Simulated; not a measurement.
# Zr/AlN/TaC: current against voltage, part 2 of 4

Aim: the current through Zr/AlN/TaC at finite bias, with the potential solved under that bias. The lower electrode is Zr hcp(0001), the upper one TaC rock salt(111); the barrier is AlN zinc blende(111) (whole bilayers). In the first transport cell, after relaxation, the nearest pair of electrode and barrier is Zr–N at 2.12 Å, along the normal, at the lower face and Ta–Al at 3.20 Å, at a slant, at the upper one. All share a net of side 3.111 Å, which strains the lower electrode by -3.7 %, the upper one by -1.8 % and the barrier by +0.0 %, against typed lattice constants near PBE's. The first steps treat the bulk electrodes alone.

PBE DFT, plane waves, PAW files (the session's first sound run).

So far: Starting point; Layer spacing of the electrode, 2 atoms, electrode Zr hcp(0001); The strained electrode, 6 atoms, electrode TaC rock salt(111).

**4. Relaxing the interfaces**

System of this step: Zr/AlN/TaC. The cell holds 14 atoms: 4 Zr, 3 N, 3 Al, 2 Ta and 2 C. Its edges and angles: a = 3.111 Å, b = 3.111 Å, c = 38.462 Å, α = 90.0°, β = 90.0°, γ = 120.0°. Vacuum lies along c.

Tunnelling depends exponentially on distance, so the interfaces are relaxed first. A short slab in vacuum serves: only the barrier and the layers next to it are taken over, and later cells can add or drop layers in the barrier's middle. The dipole correction removes the field that unlike faces would set up across the vacuum.

Input file input.yaml:

```yaml
crystal:
  lattice:
    - [3.111, 0.0, 0.0]
    - [-1.5555, 2.6942050312, 0.0]
    - [0.0, 0.0, 38.462397452]
  atoms:
    - { symbol: Zr, position: [0.0, 0.0, 0.2079953547] }
    - { symbol: Zr, position: [0.33333333, 0.66666667, 0.2769371255] }
    - { symbol: Zr, position: [0.0, 0.0, 0.3458788963] }
    - { symbol: Zr, position: [0.33333333, 0.66666667, 0.4148206671] }
    - { symbol: "N", position: [0.33333333, 0.66666667, 0.4800792096] }
    - { symbol: Al, position: [0.66666667, 0.33333333, 0.496592061] }
    - { symbol: "N", position: [0.66666667, 0.33333333, 0.5461306151] }
    - { symbol: Al, position: [0.0, 0.0, 0.5626434664] }
    - { symbol: "N", position: [0.0, 0.0, 0.6121820205] }
    - { symbol: Al, position: [0.33333333, 0.66666667, 0.6286948719] }
    - { symbol: Ta, position: [0.66666667, 0.33333333, 0.6898653397] }
    - { symbol: C, position: [0.0, 0.0, 0.7239117749] }
    - { symbol: Ta, position: [0.33333333, 0.66666667, 0.7579582101] }
    - { symbol: C, position: [0.66666667, 0.33333333, 0.7920046453] }
kpoints:
  mp_grid: { grid: [8, 8, 1] }
scf:
  occupations: { method: fermi_dirac, width: 0.1 }
  max_iter: 150
hamiltonian:
  xc: pbe
efield:
  axis: 3
  dipole_correction: true
relax:
  f_tol: 0.04
  max_steps: 60
output:
  forces: true
```

Started as:

```
dft run input.yaml --threads 4 --pin off --max-ram 16384MiB --backend cpu --events-out ev --progress --plain --runs-dir out
```

Numbers of over 12 decimals in the logs are rounded to 6 here.

What it wrote:

```text
[...]
Crystal: 14 atoms, lattice volume = 322.379 Å³
Basis set: ecut = 420 eV, 6285 PW (Γ), exchange–correlation on 48×48×540 points (8 copies of the dense FFT grid, shifted against one another)
Bands: 67, of which v1, the nominal top of the filled ones, is band 53 counted from 1 (52 counted from 0)
Symmetry: 6 space group operations
[...]
k-points: 10 of 64 (time reversal used)
[...]
SCF iter   1: F=—  HF=-39870.206233 eV  |F-HF|=—  |Δ(HF+E_count)|=         —  Δρ=1.47e-2  dr2=3.06e1  ethr=1.77e-3  p=-0.074 e·Å  D=-4.16e-2 V/Å  ΔV_dip=1.60 eV  dr2_dipole=2.68e1  V_vac-E_F(+/−)=6.06/4.47 eV  ⟨swp⟩=9.2  Hψ=3403  notcnv=0
efield: sawtooth ramp at fractional position 0.9500 (placed from the atoms, in the widest stretch of the axis that holds none; the zero of the levels goes with the place), width 0.1000; the density the first Hamiltonian is built on has a dipole p = -0.074 e·Å; the dipole correction subtracts the counter field D = -4.16e-2 V/Å, which shifts the + side's vacuum level by +1.60 eV against the − side's; the planar-averaged density in the ramp window peaks in size at 9.6e-5 e/Å³
[...]
SCF iter   2: F=—  HF=-39869.907413 eV  |F-HF|=—  |Δ(HF+E_count)|=   2.99e-1  Δρ=7.72e-3  dr2=6.79e0  ethr=1.77e-3  p=-0.103 e·Å  D=-5.80e-2 V/Å  ΔV_dip=2.23 eV  dr2_dipole=7.34e0  V_vac-E_F(+/−)=6.48/4.24 eV  ⟨swp⟩=3.0  Hψ=968  notcnv=0  defer=3
[...]
SCF iter   7: F=-39869.872316 eV  HF=-39869.872341 eV  |F-HF|=2.45e-5  |Δ(HF+E_count)|=   1.93e-5  Δρ=4.07e-5  dr2=2.62e-5  ethr=3.77e-8  p=-0.113 e·Å  D=-6.33e-2 V/Å  ΔV_dip=2.44 eV  dr2_dipole=2.37e-6  V_vac-E_F(+/−)=6.68/4.24 eV  ⟨swp⟩=4.6  Hψ=3008  notcnv=0
WARN: efield: at this solve's end the planar-averaged density reaches 1.98e-5 e/Å³ inside the ramp window [0.9240, 0.0760] (bound 1e-5 e/Å³); the window's nearer edge stands 5.08 Å from this solve's nearest atom along the axis. Its work functions, free energy, forces, stress, dipole, levels and responses can be off, and this figure does not tell by how much. A short vacuum, a low `basis.ecutwfc` or `basis.ecutrho_ratio` and negative occupations (`scf.occupations.method`) can put density there. See the manual's quickstart, § The vacuum guard
SCF 1 converged in 7 iterations: F = -39869.872316 eV  dr2 = 2.62e-5
[...]
relax step   1: F+E_penalty+E_count = -39869.87231610 eV  Δ(F+E_penalty+E_count) = +0.000e0 eV  max|allowed force component| = 3.100e0 eV/Å  Δτ_max = 0.0000 Å  (7 SCF iters, dr2 threshold 4.00e-5 eV, accepted)
[...]
SCF iter   1: F=—  HF=-39871.381433 eV  |F-HF|=—  |Δ(HF+E_count)|=         —  Δρ=1.58e-2  dr2=1.01e1  ethr=3.10e-3  p=-0.113 e·Å  D=-6.33e-2 V/Å  ΔV_dip=2.44 eV  dr2_dipole=3.95e0  V_vac-E_F(+/−)=6.67/4.24 eV  ⟨swp⟩=6.1  Hψ=1772  notcnv=0  defer=3
efield: sawtooth ramp at fractional position 0.9500 (handed on by an earlier solve), width 0.1000; the density the first Hamiltonian is built on has a dipole p = -0.113 e·Å; the dipole correction subtracts the counter field D = -6.33e-2 V/Å, which shifts the + side's vacuum level by +2.44 eV against the − side's; the planar-averaged density in the ramp window peaks in size at 1.7e-5 e/Å³
[...]
SCF iter   2: F=—  HF=-39871.083543 eV  |F-HF|=—  |Δ(HF+E_count)|=   2.98e-1  Δρ=8.34e-3  dr2=7.24e-1  ethr=3.10e-3  p=-0.110 e·Å  D=-6.17e-2 V/Å  ΔV_dip=2.37 eV  dr2_dipole=2.10e-2  V_vac-E_F(+/−)=6.63/4.26 eV  ⟨swp⟩=3.2  Hψ=1183  notcnv=0  defer=3
[...]
SCF iter   7: F=-39871.007106 eV  HF=-39871.007152 eV  |F-HF|=4.60e-5  |Δ(HF+E_count)|=   6.06e-6  Δρ=8.68e-5  dr2=5.14e-5  ethr=9.43e-8  p=-0.118 e·Å  D=-6.64e-2 V/Å  ΔV_dip=2.55 eV  dr2_dipole=3.00e-6  V_vac-E_F(+/−)=6.82/4.26 eV  ⟨swp⟩=3.9  Hψ=2717  notcnv=0
[...]
SCF 2 converged in 7 iterations: F = -39871.007106 eV  dr2 = 5.14e-5
relax step   2: F+E_penalty+E_count = -39871.00710585 eV  Δ(F+E_penalty+E_count) = -1.135e0 eV  max|allowed force component| = 1.762e0 eV/Å  Δτ_max = 0.1925 Å  (7 SCF iters, dr2 threshold 1.00e-4 eV, accepted)
SCF iter   1: F=—  HF=-39871.618005 eV  |F-HF|=—  |Δ(HF+E_count)|=         —  Δρ=1.93e-2  dr2=6.23e0  ethr=3.10e-3  p=-0.118 e·Å  D=-6.64e-2 V/Å  ΔV_dip=2.55 eV  dr2_dipole=2.07e-1  V_vac-E_F(+/−)=6.80/4.25 eV  ⟨swp⟩=6.6  Hψ=2152  notcnv=0  defer=3
[...]
SCF iter   7: F=-39871.175410 eV  HF=-39871.175424 eV  |F-HF|=1.40e-5  |Δ(HF+E_count)|=   5.61e-6  Δρ=4.31e-5  dr2=1.85e-5  ethr=9.43e-8  p=-0.125 e·Å  D=-7.00e-2 V/Å  ΔV_dip=2.69 eV  dr2_dipole=3.68e-7  V_vac-E_F(+/−)=6.96/4.27 eV  ⟨swp⟩=3.8  Hψ=2533  notcnv=0
[...]
SCF 3 converged in 7 iterations: F = -39871.175410 eV  dr2 = 1.85e-5
relax step   3: F+E_penalty+E_count = -39871.17540955 eV  Δ(F+E_penalty+E_count) = -1.683e-1 eV  max|allowed force component| = 1.233e0 eV/Å  Δτ_max = 0.1866 Å  (7 SCF iters, dr2 threshold 1.00e-4 eV, accepted)
[...]
relax step   4: F+E_penalty+E_count = -39871.24459276 eV  Δ(F+E_penalty+E_count) = -6.918e-2 eV  max|allowed force component| = 3.029e-1 eV/Å  Δτ_max = 0.0549 Å  (6 SCF iters, dr2 threshold 1.00e-4 eV, accepted)
[...]
relax step   5: F+E_penalty+E_count = -39871.24884281 eV  Δ(F+E_penalty+E_count) = -4.250e-3 eV  max|allowed force component| = 2.257e-1 eV/Å  Δτ_max = 0.0499 Å  (6 SCF iters, dr2 threshold 5.73e-6 eV, accepted)
[...]
relax step   6: F+E_penalty+E_count = -39871.25220921 eV  Δ(F+E_penalty+E_count) = -3.366e-3 eV  max|allowed force component| = 1.078e-1 eV/Å  Δτ_max = 0.0300 Å  (6 SCF iters, dr2 threshold 3.18e-6 eV, accepted)
[...]
relax step   7: F+E_penalty+E_count = -39871.25254544 eV  Δ(F+E_penalty+E_count) = -3.362e-4 eV  max|allowed force component| = 3.036e-2 eV/Å  Δτ_max = 0.0048 Å  (5 SCF iters, dr2 threshold 2.65e-6 eV, accepted)
[...]
SCF iter   3: F=-39871.252546 eV  HF=-39871.252546 eV  |F-HF|=4.03e-8  |Δ(HF+E_count)|=   1.14e-7  Δρ=2.69e-6  dr2=7.47e-8  ethr=9.43e-11  p=-0.123 e·Å  D=-6.92e-2 V/Å  ΔV_dip=2.66 eV  dr2_dipole=1.54e-9  V_vac-E_F(+/−)=6.94/4.28 eV  ⟨swp⟩=4.1  Hψ=2593  notcnv=0
[...]
SCF 8 converged in 3 iterations: F = -39871.252546 eV  dr2 = 7.47e-8
relax step   8: F+E_penalty+E_count = -39871.25254592 eV  Δ(F+E_penalty+E_count) = -4.774e-7 eV  max|allowed force component| = 3.033e-2 eV/Å  Δτ_max = 0.0000 Å  (3 SCF iters, accepted)
SCF converged after 3 iterations
Free energy (F): -39871.252546 eV
[...]
Internal energy: -39870.978883 eV  (E = F + TS)
E sigma→0 (E₀):  -39871.115714 eV
Entropy (-TS):   -0.273663 eV (-19.547 meV/atom)
Fermi energy:    6.298150 eV
Dipole field:    D = -0.069253 V/Å  (p = -0.123380 e·Å, saw-weighted, corrected)
Work function:   Φ+ = 6.9380 eV   Φ− = 4.2741 eV
Levels:          The Fermi level and band energies are counted from a zero that moves with the ramp; work functions are not
Vacuum region:   at the solve's end the planar-averaged density reaches 1.78e-5 e/Å³ inside the ramp window [0.9240, 0.0760] (bound 1e-5 e/Å³); by the running means of the window's planes the mean density over a ramp is at most 1.58e-5 e/Å³, which is held to the bound (the quickstart, § The vacuum guard, A window that rings)
[...]
--- Forces (eV/Å), atoms counted from 1 ---
  atom   1  Zr     0.00000000    -0.00000000     0.00045529
  atom   2  Zr    -0.00000000     0.00000000     0.00008088
  atom   3  Zr     0.00000000    -0.00000000    -0.00081371
  atom   4  Zr     0.00000000     0.00000000    -0.00499738
  atom   5  N      0.00000000    -0.00000000     0.00843693
  atom   6  Al     0.00000000     0.00000000    -0.01134384
  atom   7  N      0.00000000    -0.00000000    -0.01745602
  atom   8  Al     0.00000000     0.00000000     0.03032814
  atom   9  N     -0.00000000    -0.00000000     0.00881842
  atom  10  Al     0.00000000     0.00000000    -0.01689984
  atom  11  Ta    -0.00000000    -0.00000000     0.00290287
  atom  12  C      0.00000000     0.00000000     0.00083159
  atom  13  Ta     0.00000000    -0.00000000    -0.00186460
  atom  14  C      0.00000000    -0.00000000     0.00150098
  max |Σ_I F_I| component: 2.03e-5 eV/Å
--- Relaxed structure (8 steps of the walk, 8 accepted, 0 SCFs on fresh bases) ---
  F+E_penalty+E_count = -39871.25254592 eV   max|allowed force component| = 3.033e-2 eV/Å
  atoms:
    - { symbol: Zr, position: [1.3506725716830035e-17, -1.302812716624801e-17, 0.211514] }
    - { symbol: Zr, position: [0.333333, 0.666667, 0.277093] }
    - { symbol: Zr, position: [9.445324510188072e-18, -1.302812716624801e-17, 0.346835] }
    - { symbol: Zr, position: [0.333333, 0.666667, 0.421414] }
    - { symbol: N, position: [0.333333, 0.666667, 0.476478] }
    - { symbol: Al, position: [0.666667, 0.333333, 0.492803] }
    - { symbol: N, position: [0.666667, 0.333333, 0.542146] }
    - { symbol: Al, position: [2.050126759270701e-18, -1.3028127166248005e-17, 0.558934] }
    - { symbol: N, position: [1.752904072663355e-18, -1.3028127166248006e-17, 0.608285] }
    - { symbol: Al, position: [0.333333, 0.666667, 0.626589] }
    - { symbol: Ta, position: [0.666667, 0.333333, 0.695311] }
    - { symbol: C, position: [8.815318332773146e-18, -1.3028127166248046e-17, 0.724470] }
    - { symbol: Ta, position: [0.333333, 0.666667, 0.763717] }
    - { symbol: C, position: [0.666667, 0.333333, 0.790106] }
```

Elapsed: 33 s, on 4 threads of Arm Neoverse V1, shared host; peak memory 0.88 GiB; 2.2 min of CPU time.

The steps of the relaxation:

```csv
step,energy less that of the first step (eV),largest force component (eV/Å)
1,0.0000,3.1000
2,-1.1348,1.7618
3,-1.3031,1.2333
4,-1.3723,0.3029
5,-1.3765,0.2257
6,-1.3799,0.1078
7,-1.3802,0.0304
8,-1.3802,0.0303
```

Forces are held to the 6 operations that the run works with; a distortion that breaks them can't arise in this run.

The atoms that moved most (Å):

```csv
atom,dx,dy,dz,length
Zr4,0.000,0.000,0.254,0.254
Ta13,0.000,0.000,0.222,0.222
Ta11,0.000,0.000,0.209,0.209
N7,0.000,0.000,-0.153,0.153
N9,0.000,0.000,-0.150,0.150
Al6,0.000,0.000,-0.146,0.146
Al8,0.000,0.000,-0.143,0.143
N5,0.000,0.000,-0.139,0.139
```

Final coordinates:

```cif
data_structure
_symmetry_space_group_name_H-M 'P 1'
_symmetry_Int_Tables_number 1
_cell_length_a 3.1110
_cell_length_b 3.1110
_cell_length_c 38.4624
_cell_angle_alpha 90.000
_cell_angle_beta 90.000
_cell_angle_gamma 120.000
_cell_volume 322.38
loop_
_atom_site_label
_atom_site_type_symbol
_atom_site_fract_x
_atom_site_fract_y
_atom_site_fract_z
_atom_site_occupancy
Zr1 Zr 0.00000 0.00000 0.21151 1
Zr2 Zr 0.33333 0.66667 0.27709 1
Zr3 Zr 0.00000 0.00000 0.34683 1
Zr4 Zr 0.33333 0.66667 0.42141 1
N5 N 0.33333 0.66667 0.47648 1
Al6 Al 0.66667 0.33333 0.49280 1
N7 N 0.66667 0.33333 0.54215 1
Al8 Al 0.00000 0.00000 0.55893 1
N9 N 0.00000 0.00000 0.60828 1
Al10 Al 0.33333 0.66667 0.62659 1
Ta11 Ta 0.66667 0.33333 0.69531 1
C12 C 0.00000 0.00000 0.72447 1
Ta13 Ta 0.33333 0.66667 0.76372 1
C14 C 0.66667 0.33333 0.79011 1
```

This step gave:

| Item | Value |
| --- | --- |
| free energy | -39871.2525 eV |
| Fermi energy | 6.298 eV |

The largest force component on a free atom ends at 0.030 eV/Å. At one or more of this run's solves the program warned of density in the dipole ramp over its bound, where dipole, forces and levels can be off.

[end of part 2 of 4]

[Logs are printed without paths, hosts, clocks, repeated set-up lines and the standing remarks that a program may print on its own settings, such as how far it seeks lower states.]

[Hosts, paths, dates, database ids (printed as entryN), source tags and the programs' standing remarks are cut or masked in the printed files.]
